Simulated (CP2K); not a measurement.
# Inner-shell spectrum of phenolate, part 2 of 3

Wanted: line positions and strengths at the C K edge of phenolate.

CP2K 2026.2; core excitations of phenolate by linear-response TDDFT with core-valence separation.

So far. Step 2 (Geometry): The optimisation converged. Bond lengths (Å): O1–C2 1.282, C2–C3 1.451, C2–C7 1.451, C3–C4 1.392, C4–C5 1.408, C5–C6 1.408, C6–C7 1.393, C–H 1.091 to 1.096.

### 4. GW2X correction, C K edge

Level of this step: core excitations by linear-response TDDFT with core-valence separation, all-electron GAPW, PBEh(45%), GW2X correction of the core level (CP2K).

Changed: GW2X switched on. The orbitals of the earlier run with this functional and basis are copied in, so most of the SCF is skipped.

run.inp reads:

```
&GLOBAL
  PROJECT mol
  RUN_TYPE ENERGY
  PRINT_LEVEL LOW
  PREFERRED_DIAG_LIBRARY SCALAPACK
&END GLOBAL
&FORCE_EVAL
  &DFT
    BASIS_SET_FILE_NAME EMSL_BASIS_SETS
    POTENTIAL_FILE_NAME POTENTIAL
    AUTO_BASIS RI_XAS MEDIUM
    CHARGE -1
    &MGRID
      CUTOFF 300
      REL_CUTOFF 50
      NGRIDS 5
    &END MGRID
    &QS
      METHOD GAPW
    &END QS
    &POISSON
      PERIODIC NONE
      PSOLVER WAVELET
    &END POISSON
    &SCF
      SCF_GUESS RESTART
      EPS_SCF 1.0E-07
      MAX_SCF 60
    &END SCF
    &XC
      &XC_FUNCTIONAL
        &HYB_GGA_XC_PBEH
          _BETA 0.45
        &END HYB_GGA_XC_PBEH
      &END XC_FUNCTIONAL
      &HF
        FRACTION 0.45
        &MEMORY
          MAX_MEMORY 6000
        &END MEMORY
      &END HF
    &END XC
    &XAS_TDP
      &DONOR_STATES
        DEFINE_EXCITED BY_INDEX
        ATOM_LIST 2 3 4 5
        STATE_TYPES 1s 1s 1s 1s
        N_SEARCH 7
        LOCALIZE
      &END DONOR_STATES
      TAMM_DANCOFF T
      N_EXCITED 30
      GRID C 150 200
      &KERNEL
        RI_REGION 3
        &XC_FUNCTIONAL
          &HYB_GGA_XC_PBEH
            _BETA 0.45
          &END HYB_GGA_XC_PBEH
        &END XC_FUNCTIONAL
        &EXACT_EXCHANGE
          FRACTION 0.45
        &END EXACT_EXCHANGE
      &END KERNEL
      &GW2X
      &END GW2X
    &END XAS_TDP
    &LOCALIZE
    &END LOCALIZE
  &END DFT
  &SUBSYS
    &CELL
      ABC 13 13 13
      PERIODIC NONE
    &END CELL
    &TOPOLOGY
      &CENTER_COORDINATES
      &END CENTER_COORDINATES
    &END TOPOLOGY
    &COORD
      O     2.567462    0.939021    0.213675
      C     1.368360    0.496904    0.113582
      C     0.309197    1.237205   -0.545512
      C    -0.993171    0.755939   -0.646328
      C    -1.361260   -0.493522   -0.111453
      C    -0.363344   -1.248010    0.534650
      C     0.945734   -0.785100    0.647007
      H     0.577022    2.209820   -0.967109
      H    -1.748794    1.364803   -1.155671
      H    -2.385005   -0.863177   -0.192556
      H    -0.621648   -2.225529    0.957855
      H     1.705447   -1.388354    1.151859
    &END COORD
    &KIND O
      BASIS_SET aug-cc-pVDZ
      POTENTIAL ALL
    &END KIND
    &KIND C
      BASIS_SET aug-cc-pVDZ
      POTENTIAL ALL
    &END KIND
    &KIND H
      BASIS_SET aug-cc-pVDZ
      POTENTIAL ALL
    &END KIND
  &END SUBSYS
&END FORCE_EVAL
```

Launch:

```console
> OMP_NUM_THREADS=2 cp2k.psmp -i run.inp -o run.out
```

Numbers of over 12 decimals in the logs are rounded to 6 here.

Log:

```text
 [... SCF ...]
 Total energy:                                              -306.606361
 [...]
  # Start of calculations for donor state of type 1s for atom   3 of kind C
    The following localized MO(s) have been associated with the donor state(s)
    based on the overlap with the components of a minimal STO basis:
                                             Spin   MO index     overlap(sum)
                                                1          7          0.97979
    The next best overlap for spin 1 is 0.00000 for MO with index    1
    Mulliken population analysis retricted to the associated MO(s) yields:
                                                  Spin  MO index     charge
                                                     1         7      0.978
    - GW2X correction for donor MO with spin  1 and MO index    7:
                             iteration                convergence (eV)
                                     1                       11.096053
                                     2                        2.559654
                                     3                        0.047616
                                     4                        0.000014
      Final GW2X shift for this donor MO (eV):   5.399697
    Calculations done:
    First singlet XAS excitation energy (eV):                286.711332
    Ionization potentials for XPS (GW2X):                    286.225223
  # Start of calculations for donor state of type 1s for atom   4 of kind C
    The following localized MO(s) have been associated with the donor state(s)
    based on the overlap with the components of a minimal STO basis:
                                             Spin   MO index     overlap(sum)
                                                1          4          0.97823
    The next best overlap for spin 1 is 0.00000 for MO with index    1
    Mulliken population analysis retricted to the associated MO(s) yields:
                                                  Spin  MO index     charge
                                                     1         4      0.977
    - GW2X correction for donor MO with spin  1 and MO index    4:
                             iteration                convergence (eV)
[...]
Final GW2X shift for this donor MO (eV):   5.668085
    Calculations done:
    First singlet XAS excitation energy (eV):                287.340748
    Ionization potentials for XPS (GW2X):                    287.239052
  # Computing the RI 3-center Exchange integrals for batch    2(/   2) of 2 atoms of kind: C
  # Start of calculations for donor state of type 1s for atom   2 of kind C
    The following localized MO(s) have been associated with the donor state(s)
    based on the overlap with the components of a minimal STO basis:
                                             Spin   MO index     overlap(sum)
                                                1          2          0.98893
    The next best overlap for spin 1 is 0.00000 for MO with index    1
    Mulliken population analysis retricted to the associated MO(s) yields:
                                                  Spin  MO index     charge
                                                     1         2      0.988
    - GW2X correction for donor MO with spin  1 and MO index    2:
                             iteration                convergence (eV)
[...]
Final GW2X shift for this donor MO (eV):   5.758285
    Calculations done:
    First singlet XAS excitation energy (eV):                288.537176
    Ionization potentials for XPS (GW2X):                    288.092271
  # Start of calculations for donor state of type 1s for atom   5 of kind C
    The following localized MO(s) have been associated with the donor state(s)
    based on the overlap with the components of a minimal STO basis:
                                             Spin   MO index     overlap(sum)
                                                1          5          0.97730
    The next best overlap for spin 1 is 0.00000 for MO with index    1
    Mulliken population analysis retricted to the associated MO(s) yields:
                                                  Spin  MO index     charge
                                                     1         5      0.976
    - GW2X correction for donor MO with spin  1 and MO index    5:
                             iteration                convergence (eV)
[...]
3                        0.046656
                                     4                        0.000014
      Final GW2X shift for this donor MO (eV):   5.416801
    Calculations done:
    First singlet XAS excitation energy (eV):                287.639547
    Ionization potentials for XPS (GW2X):                    286.510905
  !===========================================================================!
  !     End of TDDFPT driven X-rays absorption spectroscopy calculations      !
  !===========================================================================!
 ENERGY| Total FORCE_EVAL ( QS ) energy [hartree]           -305.004416
```

It took 34 s on 2 threads of Arm Neoverse V2, shared host; peak memory 2.3 GiB; 62 s of CPU time.

The closing ENERGY line (-305.004 Ha) differs from the SCF total energy (-306.606 Ha); it is printed after the GW2X step and isn't used here.

Against PBEh(45%) in aug-cc-pVDZ, the leading lines move by +5.76 eV (C2, to 288.54), +5.40 eV (C3, to 286.71), +5.67 eV (C4, to 287.34) and +5.42 eV (C5, to 287.69).

| atom | GW2X shift (eV) | core ionisation energy (eV) | leading line (eV) | term value (eV) |
| --- | --- | --- | --- | --- |
| C2 | 5.76 | 288.09 | 288.54 | -0.45 |
| C3 | 5.40 | 286.23 | 286.71 | -0.48 |
| C4 | 5.67 | 287.24 | 287.34 | -0.10 |
| C5 | 5.42 | 286.51 | 287.69 | -1.18 |

### 5. Another functional, C K edge

Changed: functional from PBEh(45%) to PBEh(60%).

run.inp reads:

```
&GLOBAL
  PROJECT mol
  RUN_TYPE ENERGY
  PRINT_LEVEL LOW
  PREFERRED_DIAG_LIBRARY SCALAPACK
&END GLOBAL
&FORCE_EVAL
  &DFT
    BASIS_SET_FILE_NAME EMSL_BASIS_SETS
    POTENTIAL_FILE_NAME POTENTIAL
    AUTO_BASIS RI_XAS MEDIUM
    CHARGE -1
    &MGRID
      CUTOFF 300
      REL_CUTOFF 50
      NGRIDS 5
    &END MGRID
    &QS
      METHOD GAPW
    &END QS
    &POISSON
      PERIODIC NONE
      PSOLVER WAVELET
    &END POISSON
    &SCF
      SCF_GUESS ATOMIC
      EPS_SCF 1.0E-07
      MAX_SCF 60
    &END SCF
    &XC
      &XC_FUNCTIONAL
        &HYB_GGA_XC_PBEH
          _BETA 0.60
        &END HYB_GGA_XC_PBEH
      &END XC_FUNCTIONAL
      &HF
        FRACTION 0.6
        &MEMORY
          MAX_MEMORY 6000
        &END MEMORY
      &END HF
    &END XC
    &XAS_TDP
      &DONOR_STATES
        DEFINE_EXCITED BY_INDEX
        ATOM_LIST 2 3 4 5
        STATE_TYPES 1s 1s 1s 1s
        N_SEARCH 7
        LOCALIZE
      &END DONOR_STATES
      TAMM_DANCOFF T
      N_EXCITED 30
      GRID C 150 200
      &KERNEL
        RI_REGION 3
        &XC_FUNCTIONAL
          &HYB_GGA_XC_PBEH
            _BETA 0.60
          &END HYB_GGA_XC_PBEH
        &END XC_FUNCTIONAL
        &EXACT_EXCHANGE
          FRACTION 0.6
        &END EXACT_EXCHANGE
      &END KERNEL
    &END XAS_TDP
    &LOCALIZE
    &END LOCALIZE
  &END DFT
  &SUBSYS
    &CELL
      ABC 13 13 13
      PERIODIC NONE
    &END CELL
    &TOPOLOGY
      &CENTER_COORDINATES
      &END CENTER_COORDINATES
    &END TOPOLOGY
    &COORD
      O     2.567462    0.939021    0.213675
      C     1.368360    0.496904    0.113582
      C     0.309197    1.237205   -0.545512
      C    -0.993171    0.755939   -0.646328
      C    -1.361260   -0.493522   -0.111453
      C    -0.363344   -1.248010    0.534650
      C     0.945734   -0.785100    0.647007
      H     0.577022    2.209820   -0.967109
      H    -1.748794    1.364803   -1.155671
      H    -2.385005   -0.863177   -0.192556
      H    -0.621648   -2.225529    0.957855
      H     1.705447   -1.388354    1.151859
    &END COORD
    &KIND O
      BASIS_SET aug-cc-pVDZ
      POTENTIAL ALL
    &END KIND
    &KIND C
      BASIS_SET aug-cc-pVDZ
      POTENTIAL ALL
    &END KIND
    &KIND H
      BASIS_SET aug-cc-pVDZ
      POTENTIAL ALL
    &END KIND
  &END SUBSYS
&END FORCE_EVAL
```

Log:

```text
 [... SCF ...]
 Total energy:                                              -306.623365
 [...]
  # Start of calculations for donor state of type 1s for atom   3 of kind C
    The following localized MO(s) have been associated with the donor state(s)
    based on the overlap with the components of a minimal STO basis:
                                             Spin   MO index     overlap(sum)
                                                1          7          0.98284
[...]
Mulliken population analysis retricted to the associated MO(s) yields:
                                                  Spin  MO index     charge
                                                     1         5      0.979
    Calculations done:
    First singlet XAS excitation energy (eV):                286.446548
  !===========================================================================!
  !     End of TDDFPT driven X-rays absorption spectroscopy calculations      !
  !===========================================================================!
 ENERGY| Total FORCE_EVAL ( QS ) energy [hartree]           -306.623365
```

It took 78 s on 2 threads; peak memory 2.2 GiB; 2.4 min of CPU time.

Against PBEh(45%) in aug-cc-pVDZ, the leading lines move by +3.79 eV (C2, to 286.57), +4.20 eV (C3, to 285.51) and +3.99 eV (C4, to 285.66); the strength of C2's goes from 0.0638 to 0.0754. For C5 the rule picks another line of the list in the two runs, so no shift is given. The next line of C2 over the strength cut lies 4.72 eV higher, against 3.29.

### 6. GW2X on another functional, C K edge

Changed: functional from PBEh(45%) to PBEh(60%) and GW2X switched on. The orbitals of the earlier run with this functional and basis are copied in, so most of the SCF is skipped.

run.inp reads:

```
&GLOBAL
  PROJECT mol
  RUN_TYPE ENERGY
  PRINT_LEVEL LOW
  PREFERRED_DIAG_LIBRARY SCALAPACK
&END GLOBAL
&FORCE_EVAL
  &DFT
    BASIS_SET_FILE_NAME EMSL_BASIS_SETS
    POTENTIAL_FILE_NAME POTENTIAL
    AUTO_BASIS RI_XAS MEDIUM
    CHARGE -1
    &MGRID
      CUTOFF 300
      REL_CUTOFF 50
      NGRIDS 5
    &END MGRID
    &QS
      METHOD GAPW
    &END QS
    &POISSON
      PERIODIC NONE
      PSOLVER WAVELET
    &END POISSON
    &SCF
      SCF_GUESS RESTART
      EPS_SCF 1.0E-07
      MAX_SCF 60
    &END SCF
    &XC
      &XC_FUNCTIONAL
        &HYB_GGA_XC_PBEH
          _BETA 0.60
        &END HYB_GGA_XC_PBEH
      &END XC_FUNCTIONAL
      &HF
        FRACTION 0.6
        &MEMORY
          MAX_MEMORY 6000
        &END MEMORY
      &END HF
    &END XC
    &XAS_TDP
      &DONOR_STATES
        DEFINE_EXCITED BY_INDEX
        ATOM_LIST 2 3 4 5
        STATE_TYPES 1s 1s 1s 1s
        N_SEARCH 7
        LOCALIZE
      &END DONOR_STATES
      TAMM_DANCOFF T
      N_EXCITED 30
      GRID C 150 200
      &KERNEL
        RI_REGION 3
        &XC_FUNCTIONAL
          &HYB_GGA_XC_PBEH
            _BETA 0.60
          &END HYB_GGA_XC_PBEH
        &END XC_FUNCTIONAL
        &EXACT_EXCHANGE
          FRACTION 0.6
        &END EXACT_EXCHANGE
      &END KERNEL
      &GW2X
      &END GW2X
    &END XAS_TDP
    &LOCALIZE
    &END LOCALIZE
  &END DFT
  &SUBSYS
    &CELL
      ABC 13 13 13
      PERIODIC NONE
    &END CELL
    &TOPOLOGY
      &CENTER_COORDINATES
      &END CENTER_COORDINATES
    &END TOPOLOGY
    &COORD
      O     2.567462    0.939021    0.213675
      C     1.368360    0.496904    0.113582
      C     0.309197    1.237205   -0.545512
      C    -0.993171    0.755939   -0.646328
      C    -1.361260   -0.493522   -0.111453
      C    -0.363344   -1.248010    0.534650
      C     0.945734   -0.785100    0.647007
      H     0.577022    2.209820   -0.967109
      H    -1.748794    1.364803   -1.155671
      H    -2.385005   -0.863177   -0.192556
      H    -0.621648   -2.225529    0.957855
      H     1.705447   -1.388354    1.151859
    &END COORD
    &KIND O
      BASIS_SET aug-cc-pVDZ
      POTENTIAL ALL
    &END KIND
    &KIND C
      BASIS_SET aug-cc-pVDZ
      POTENTIAL ALL
    &END KIND
    &KIND H
      BASIS_SET aug-cc-pVDZ
      POTENTIAL ALL
    &END KIND
  &END SUBSYS
&END FORCE_EVAL
```

Log:

```text
 [... SCF ...]
 Total energy:                                              -306.623365
 [...]
  # Start of calculations for donor state of type 1s for atom   3 of kind C
    The following localized MO(s) have been associated with the donor state(s)
    based on the overlap with the components of a minimal STO basis:
                                             Spin   MO index     overlap(sum)
                                                1          7          0.98284
[...]
4                        0.000013
      Final GW2X shift for this donor MO (eV):  -0.021653
    Calculations done:
    First singlet XAS excitation energy (eV):                286.424893
    Ionization potentials for XPS (GW2X):                    286.606517
  !===========================================================================!
  !     End of TDDFPT driven X-rays absorption spectroscopy calculations      !
  !===========================================================================!
 ENERGY| Total FORCE_EVAL ( QS ) energy [hartree]           -305.011854
```

It took 34 s on 2 threads; peak memory 2.4 GiB.

The closing ENERGY line (-305.012 Ha) differs from the SCF total energy (-306.623 Ha); it is printed after the GW2X step and isn't used here.

Against PBEh(45%) in aug-cc-pVDZ, the leading lines move by +4.16 eV (C2, to 286.94), +4.16 eV (C3, to 285.47) and +4.23 eV (C4, to 285.90). For C5 the rule picks another line of the list in the two runs, so no shift is given. The next line of C2 over the strength cut lies 4.72 eV higher, against 3.29.

| atom | GW2X shift (eV) | core ionisation energy (eV) | leading line (eV) | term value (eV) |
| --- | --- | --- | --- | --- |
| C2 | 0.37 | 288.32 | 286.94 | 1.38 |
| C3 | -0.03 | 286.33 | 285.47 | 0.86 |
| C4 | 0.23 | 287.39 | 285.90 | 1.49 |
| C5 | -0.02 | 286.61 | 286.43 | 0.18 |

(Part 2 of 3 ends here.)

[Banner, clock and machine lines of the logs are left out without a mark of their own.]

[Logs are printed without paths, hosts, clocks, repeated set-up lines and the standing remarks that a program may print on its own settings, such as how far it seeks lower states.]

[Hosts, paths, dates, database ids (printed as entryN), source tags and the programs' standing remarks are cut or masked in the printed files.]
